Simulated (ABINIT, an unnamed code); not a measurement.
# Electronic permittivity along the stacking axis and equivalent oxide thickness of layered 1T-HfO₂ from the polarisability of one sheet

I want a permittivity for a layered insulator along its stacking axis, the number that sets the capacitance of a thin film between two electrodes. For a single sheet it is ill defined, because any thickness I assign to that sheet changes the answer. The dipole it acquires in a given field is well defined, and so is the spacing of sheets in the crystal. I try this on 1T-HfO₂, a layered form (space group P-3m1) that is not the compound's usual structure. I treat it as hypothetical and use it to test the rule against a full calculation for the crystal.

## From one sheet to a stack

With the field along the stacking axis and no free charge, $D$ is the same in the layers and in the gaps. The field that a sheet would feel if it stood alone in vacuum is therefore $F_0=D/\varepsilon_0$.

I assume that a sheet in the stack responds to $F_0$ as a free one does, with a dipole $\alpha F_0$ per cell of area $A$. Electrostatics supports this: a uniformly polarised sheet makes no field outside itself. The atomic ripple on top of the uniform part obeys Laplace's equation in the gap, so it dies off over at most about $a/2\pi$, half an ångström. What I neglect is any change that contact with its neighbours makes to a sheet's electrons or to the positions of its atoms.

The polarisation at spacing $d$ is $P=\alpha F_0/(Ad)$, and the mean field is

$$E=\frac{D-P}{\varepsilon_0}=F_0\left(1-\frac{\ell}{d}\right),\qquad \ell=\frac{\alpha}{\varepsilon_0A}.$$

Hence

$$\varepsilon_{zz}=\frac{D}{\varepsilon_0E}=\frac{1}{1-\ell/d}.$$

The length $\ell$ is the thickness of a perfect conductor that would remove the same voltage. As $\ell\to0$ the permittivity goes to 1, as it must.

## Numbers

| quantity | symbol | value | unit | origin |
| --- | --- | --- | --- | --- |
| dipole of a cell per unit field along the normal, free 1T-HfO₂ monolayer, atoms held, small fields | $\alpha_a$ | 0.1487 | e Å²/V | computed [1] |
| area of its cell | $A_a$ | 9.105 | Å² | computed [1] |
| volume of the crystal's cell | $V$ | 39.84 | Å³ | computed [2] |
| its in-plane lattice constant | $a$ | 3.177 | Å | computed [2] |
| sheets in that cell | $n$ | 1 | – | from the cell |
| sheets in the film | $N$ | 5 | – | chosen condition |
| relative permittivity of SiO₂ in the definition of the equivalent oxide thickness | $\varepsilon_{ox}$ | 3.9 | – | convention |
| computed permittivity along the axis | $\varepsilon_{zz}^{ref}$ | 2.696 | – | computed [2] |

[1] Computed: unnamed code, plane-wave DFT, PBE-D3(BJ), unnamed-code PAW; response to a field along the normal, atoms held.

[2] Computed: ABINIT 10.8.3, DFT LDA, scalar-relativistic, plane waves, PseudoDojo norm-conserving pseudopotentials.

Constants: $\varepsilon_0$ = 8.8542×10⁻¹² F/m; $e$ = 1.6022×10⁻¹⁹ C.

The dipole is given in e Å, so I first convert the vacuum permittivity:

$$\tilde\varepsilon_0=\frac{8.8542\times10^{-12}}{1.6022\times10^{-19}}\times10^{-10}=0.005526\ \mathrm{e/(V\,Å)}.$$

The screening length of the free sheet is

$$\ell=\frac{\alpha_a}{\tilde\varepsilon_0A_a}=\frac{0.1487}{0.005526\times9.105}=2.955\ \mathrm{Å}.$$

The crystal's cell holds one sheet. Its base area is $\sqrt3\,a^2/2=17.48/2=8.74\ \mathrm{Å^2}$, which gives the spacing

$$d=\frac{V}{n\sqrt3\,a^2/2}=\frac{39.84}{8.74}=4.558\ \mathrm{Å}.$$

Then

$$\frac{\ell}{d}=\frac{2.955}{4.558}=0.6483,\qquad \varepsilon_{zz}=\frac{1}{1-0.6483}=2.84.$$

The tempting form $1+\ell/d$ would have given only about 1.6. It belongs to fields along the layers, where $E$ is common to sheet and gap, and there it needs the in-plane polarisability.

Differentiating the formula shows how an error in $\ell$ spreads:

$$\frac{\partial\ln\varepsilon_{zz}}{\partial\ln\ell}=\frac{\ell/d}{1-\ell/d}=\varepsilon_{zz}-1=1.8.$$

Since only the ratio $\ell/d$ enters, an error in the spacing counts equally, with the opposite sign.

## A film of five sheets

The equivalent oxide thickness (EOT) is the thickness of SiO₂ with the same capacitance per area. I count the film as $Nd$ thick, with half a gap at each face:

$$\mathrm{EOT}=\varepsilon_{ox}\frac{Nd}{\varepsilon_{zz}}=\varepsilon_{ox}N(d-\ell).$$

For $N=5$, with 10 Å to the nanometre,

$$\mathrm{EOT}=\frac{3.9\times5\times(4.558-2.955)}{10}=3.13\ \mathrm{nm}.$$

This is more than the film's own thickness, because 2.84 is less than 3.9. The comparison is lopsided: the value for SiO₂ includes the motion of its ions, while mine holds the atoms still. Releasing the atoms of a stable sheet can only add to $\alpha$, so for a slowly driven capacitor I read this EOT as an upper estimate. The full calculation for the crystal bears this out: with the ions free to move, its permittivity along the axis rises to about 4.1.

## Against the crystal

The reference is a computed LDA response of the bulk crystal, with local fields included. Turning my formula round gives the screening length it implies:

$$\ell_{bulk}=d\left(1-\frac{1}{\varepsilon_{zz}^{ref}}\right)=4.558\left(1-\frac{1}{2.696}\right)=2.867\ \mathrm{Å}.$$

| quantity | model | reference value | unit | model less reference |
| --- | --- | --- | --- | --- |
| permittivity along the stacking axis; reference: response of the bulk crystal with local fields | 2.84 | 2.70 (a) | – | +0.14 (+5.2 %) |
| screening length; reference: implied by the crystal | 2.955 | 2.867 (a) | Å | +0.088 (+3.1 %) |

(a) Full calculation, as in [2].

The rule overshoots by 5.2 % in permittivity, which comes from only 3.1 % in $\ell$. I see three candidates for the difference.

- **Area and thickness.** The free sheet was computed with PBE-D3(BJ), and its cell is about 4 % larger than the crystal's. Squeezing it to the crystal's area would raise $\ell$ by about 4 % if $\alpha$ stayed fixed. But $\alpha$ also depends on how far apart the atomic planes of a layer lie, and the area alone doesn't settle that: a layer in the crystal has neighbours, and its geometry comes from a different calculation. A thinner layer would tend to have a smaller $\ell$, a thicker one a larger. My table holds neither thickness, so I can't say whether the difference in shape widens the miss or narrows it.
- **Method at equal geometry.** PBE and LDA need not give the same polarisability. The atomic cores are also treated differently, by PAW in the monolayer and by norm-conserving pseudopotentials in the crystal, and the two may not let the same inner electrons of hafnium respond. The monolayer calculation also warned of a rough exchange-correlation potential where the density is thin, and I haven't tested what that does to $\alpha$. Any of these could supply part of the miss, but I can't fix their size or sign.
- **Contact between sheets.** Neighbours may confine the outer tails of the electron density and make each sheet less polarisable. This has the right sign, but it remains a conjecture.

Repeating the monolayer calculation in LDA with the crystal's pseudopotentials, for one layer taken unchanged from the crystal, would separate the third cause from the other two.

The spacing is common to estimate and reference, so the comparison says nothing about whether LDA has the van der Waals gap right. Nor is the crystal's cell free of stress at the settings of the reference calculation, so I take $d$ as a given spacing, not as the exact equilibrium one. For a real crystal, a gap error that made $d$ 2 % too short would raise $\varepsilon_{zz}$ by nearly 4 %.

## Where the formula holds

- **Frequency.** The value of 2.84 applies above the lattice vibrations and well below the absorption edge. At lower frequency the ions add their part; near the edge $\alpha$ itself depends on frequency.
- **Temperature.** While the layers stay intact and insulating, heat enters the electronic part mainly through the spacing, and weakly.
- **Size.** The field must be uniform along the layers over distances much longer than $d$. For finer variation neighbouring sheets act on one another and the response becomes nonlocal. In a film of few sheets, the actual gaps at the electrodes replace my half gaps.
- **Doping.** All sheets must be free of mobile carriers. Otherwise charge moving between sheets takes over the screening.
- **Coupling.** The electron clouds of neighbouring sheets may overlap only slightly. Under strong compression $\alpha$ is no longer a property of the single sheet, and the crystal has to be computed as a whole.

Wall times in the study that this comes from, which may hold more runs than are used here (HfO2, 3 atoms), on shared hosts:

| program | run | level | k-mesh | cutoff | hardware | runs | wall time |
| --- | --- | --- | --- | --- | --- | --- | --- |
| unnamed code | SCF, bands and DOS | PBE-D3(BJ) | 18×18×1 | 420 eV | 2 threads of Arm Neoverse V1 | 1 | 14 s |
| unnamed code | SCF and bands | PBE-D3(BJ) | 18×18×1 | 420 eV | 2 threads of Arm Neoverse V1 | 2 | 15 to 16 s each |
| unnamed code | SCF, bands and DOS | PBE-D3(BJ) | 18×18×1 | 420 eV | 2 threads of AMD EPYC 7R43 (Zen 3) | 1 | 41 s |

Each time is that of one step. Some steps read the files of earlier runs, which need not all be listed here.
